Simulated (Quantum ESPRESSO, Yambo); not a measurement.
# MoS2 (2H monolayer): G0W0 on several meshes in Yambo, part 2 of 2

How does the mesh move the gap of MoS2 (2H monolayer)?

Quantum ESPRESSO 7.5 and Yambo 5.3.0; PBE and many-body steps on it, plane waves. Known limits of the many-body steps: not at the basis limit; no spin-orbit coupling.

So far. Step 4 (9×9×1): The gap on the mesh goes from 1.66 eV to 2.62 eV, a correction of +0.96 eV. Step 5 (Empty states on the mesh, 6×6×1 mesh, 99 bands): On this mesh the gap is 1.657 eV.

### Step 6. Conversion and set-up

This step: Yambo 5.3.0; conversion and set-up on PBE, plane waves, norm-conserving pseudopotentials.

Run with:

```console
> (cd o/x.save; p2y > p2y.log; mv SAVE ../..); yambo > setup.log
```

Output:

```text
 Yambo, version 5.3.0

 [02] CORE Variables Setup
 =========================

  [02.01] Unit cells
  ==================

  Cell kind             :  HCP
  Atoms in the cell     :  Mo  S
  number of Mo atoms    :  1
  number of S  atoms    :  2

  List of atomic masses
  Mass of Mo    :  95.95000
  Mass of S     :  32.06000

  List of atomic coordinates    : [cc]
  Mo1       : -0.23797E-09   3.4751       15.118      order 1
  S1       :   3.00956   1.73757  18.07147  order 2
  S2       :   3.00956   1.73757  12.16415  order 3

[...]
BZ  Q-points                                      :   36

 K/Q-points units:
 rlu = crystal or reduced units; cc = cartesian coordinates; iku = interal k-units

 Q [1]          [rlu]:  0.000000  0.000000  0.000000
 Q [2]          [rlu]:  0.21255E-16  0.16667       0.0000
 Q [3]          [rlu]:  0.42510E-16  0.33333       0.0000
 Q [4]          [rlu]: -0.63764E-16 -0.50000       0.0000
 Q [5]          [rlu]:  0.166667  0.166667  0.000000
 Q [6]          [rlu]:  0.166667  0.333333  0.000000
 Q [7]          [rlu]:  0.333333  0.333333  0.000000

  [03.01] X indexes
  =================

   [03.01.01] Sigma indexes
   ========================

 [06] Game Over & Game summary
```

### Step 7. 6×6×1

This step: G0W0 on PBE, plane waves, norm-conserving pseudopotentials.

Contents of gw11.in:

```
HF_and_locXC
gw0
dyson
ppa
em1d
rim_cut
rim_w
RandQpts= 3000000
RandGvec= 100 RL
CUTGeo= "slab z"
RandGvecW= 9 RL
EXXRLvcs= 72 Ry
VXCRLvcs= 288 Ry
Chimod= "HARTREE"
% BndsRnXp
 1 | 99 |
%
NGsBlkXp= 9.5 Ry
% LongDrXp
 1 | 1 | 0 |
%
% GbndRnge
 1 | 99 |
%
DysSolver= "n"
ExtendOut
PPAPntXp= 27.21138 eV
% QPkrange
 1 | 1 | 12 | 15 |
 7 | 7 | 12 | 15 |
%
```

Run with:

```console
> OMP_NUM_THREADS=1 mpirun -n 4 yambo -F gw11.in -J gw11 -C gw11 > gw11.log
```

Output:

```text
 Yambo, version 5.3.0

 [02] CORE Variables Setup
 =========================

  [... cell, symmetries and grids as in the set-up ...]

  [02.05] Energies & Occupations
  ==============================

  [X] === General ===
  [X] Electronic Temperature                        :  0.000000  0.000000 [eV K]
  [X] Bosonic    Temperature                        :  0.000000  0.000000 [eV K]
  [X] Finite Temperature mode                       : no
  [X] El. density                                   :  0.18495E+24 [cm-3]
  [X] Fermi Level                                   :  0.265295 [eV]

  [X] === Gaps and Widths ===
  [X] Conduction Band Min                           :  1.657368 [eV]
  [X] Valence Band Max                              :  0.000000 [eV]
  [X] Filled Bands                                  :  13
  [X] Empty Bands                                   :   14   99
  [X] Direct Gap                                    :  1.675666 [eV]
  [X] Direct Gap localized at k                     :   7
  [X] Indirect Gap                                  :  1.657368 [eV]
  [X] Indirect Gap between kpts                     :   1   7
  [X] Last valence band width                       :  0.962486 [eV]
  [X] 1st conduction band width                     :  1.095029 [eV]

 [03] Transferred momenta grid and indexing
 ==========================================

 IBZ Q-points                                      :   7
 BZ  Q-points                                      :   36

 K/Q-points units:
 rlu = crystal or reduced units; cc = cartesian coordinates; iku = interal k-units

 Q [1]          [rlu]:  0.000000  0.000000  0.000000
 Q [2]          [rlu]:  0.21255E-16  0.16667       0.0000
 Q [3]          [rlu]:  0.42510E-16  0.33333       0.0000
[...]
RL volume               :  0.261471 [a.u.]
  Integrated volume       :  0.261462 [a.u.]

  [09.03] RIM integrals
  =====================

  Comparison between head Wc = W - v averages: < Wc > [au] RIM-W/RIM

   < -Wc [Q = 1] > 0.420896E-1 0.604575E-4 * < -Wc [Q = 2] > 0.005295 0.005080
   < -Wc [Q = 3] > 0.914672E-3 0.896160E-3 * < -Wc [Q = 4] > 0.308245E-3 0.304938E-3
   < -Wc [Q = 5] > 0.001334 0.001300 * < -Wc [Q = 6] > 0.435781E-3 0.430721E-3
   < -Wc [Q = 7] > 0.207908E-3 0.206482E-3

  Comparison between head Wc = W - v averages: < Wc > [au] RIM-W/RIM

   < -Wc [G = 1,G`=0] > 0.420896E-1 0.604575E-4 * < -Wc [G = 2,G`=0] >-0.002932 0.000000
   < -Wc [G = 3,G`=0] >-0.002932 0.000000 * < -Wc [G = 4,G`=0] > 0.517719E-4  0.00000
   < -Wc [G = 5,G`=0] > 0.517719E-4  0.00000 * < -Wc [G = 6,G`=0] > 0.166749E-3  0.00000
   < -Wc [G = 7,G`=0] > 0.166749E-3  0.00000 * < -Wc [G = 8,G`=0] >-0.394647E-4  0.00000
   < -Wc [G = 9,G`=0] >-0.394647E-4  0.00000

 [10] G0W0 (W PPA)
 =================

 [  GW  ] Bands range     :    1   99
 [GW/PPA] G damping       :  0.100000 [eV]

 QP @ state[ 1 ] K range:  1  1
 QP @ state[ 1 ] b range:  12  15
 QP @ state[ 2 ] K range:   7   7
 QP @ state[ 2 ] b range:  12  15

  Sc/G bands                                       :    1   99
  Sc/G damping                                     :  0.100000 ev
  Sc bands terminator                              : no
  Sx RL components                                 :   9759

  QP @ state[ 1 ] K range                          :  1  1
  QP @ state[ 1 ] b range                          :  12  15
  QP @ state[ 2 ] K range                          :   7   7
  QP @ state[ 2 ] b range                          :  12  15
  GF energies kind                                 : Perdew, Burke & Ernzerhof(X)+Perdew, Burke & Ernzerhof(C)
  GF WF`s kind                                     : Perdew, Burke & Ernzerhof(X)+Perdew, Burke & Ernzerhof(C)
  Xs energies kind                                 : Perdew, Burke & Ernzerhof(X)+Perdew, Burke & Ernzerhof(C)
  Xs WF`s kind                                     : Perdew, Burke & Ernzerhof(X)+Perdew, Burke & Ernzerhof(C)

 [14] Game Over & Game summary
```

Numbers from this step:

- G0W0 gap on the points computed: 2.597 eV
- starting gap on the mesh: 1.657 eV
- k of the valence top: 0.3333, 0.3333, 0
- k of the conduction bottom: 0.3333, 0.3333, 0
- least direct G0W0 gap on the computed points: 2.597 eV
- Z at the valence top: 0.7381
- Z at the conduction bottom: 0.7333

Against G0W0 in Yambo (9×9×1 mesh, 99 bands, screening to 129.3 eV, Godby-Needs plasmon pole), the gap moves by −0.024 eV.

### Step 8. The runs together

```tsv
run	mesh	bands	screening cutoff (eV)	DFT gap (eV)	gap on the mesh (eV)	direct (eV)
9×9×1	9×9×1	99	129.3	1.657	2.621	2.621
6×6×1	6×6×1	99	129.3	1.657	2.597	2.597
```

### Step 9. Results

| Property | Result |
| --- | --- |
| 9×9×1 | 2.621 eV |
| 6×6×1 | 2.597 eV |
| known limits | not at the basis limit; no spin-orbit coupling |

6×6×1: −0.024 eV against 9×9×1. Bands and cutoff are finite, so the gap is not at the basis limit. The miss can reach some tenths of an eV and take either sign; the mesh is an error of its own. In the G0W0 runs levels were corrected at 2 k points alone, so a gap called «on the mesh» is the least over those, and an edge elsewhere would be missed. The many-body steps are scalar-relativistic: spin-orbit coupling is not in them.

[Paths, hosts, dates, memory and timing lines, banners, echoed tables and standing remarks are left out of the program output.]

[Logs are printed without paths, hosts, clocks, repeated set-up lines and the standing remarks that a program may print on its own settings, such as how far it seeks lower states.]

[Runs of the session that timed out or met a known fault of the program may be left out.]

[Hosts, paths, dates, database ids (printed as entryN), source tags and the programs' standing remarks are cut or masked in the printed files.]
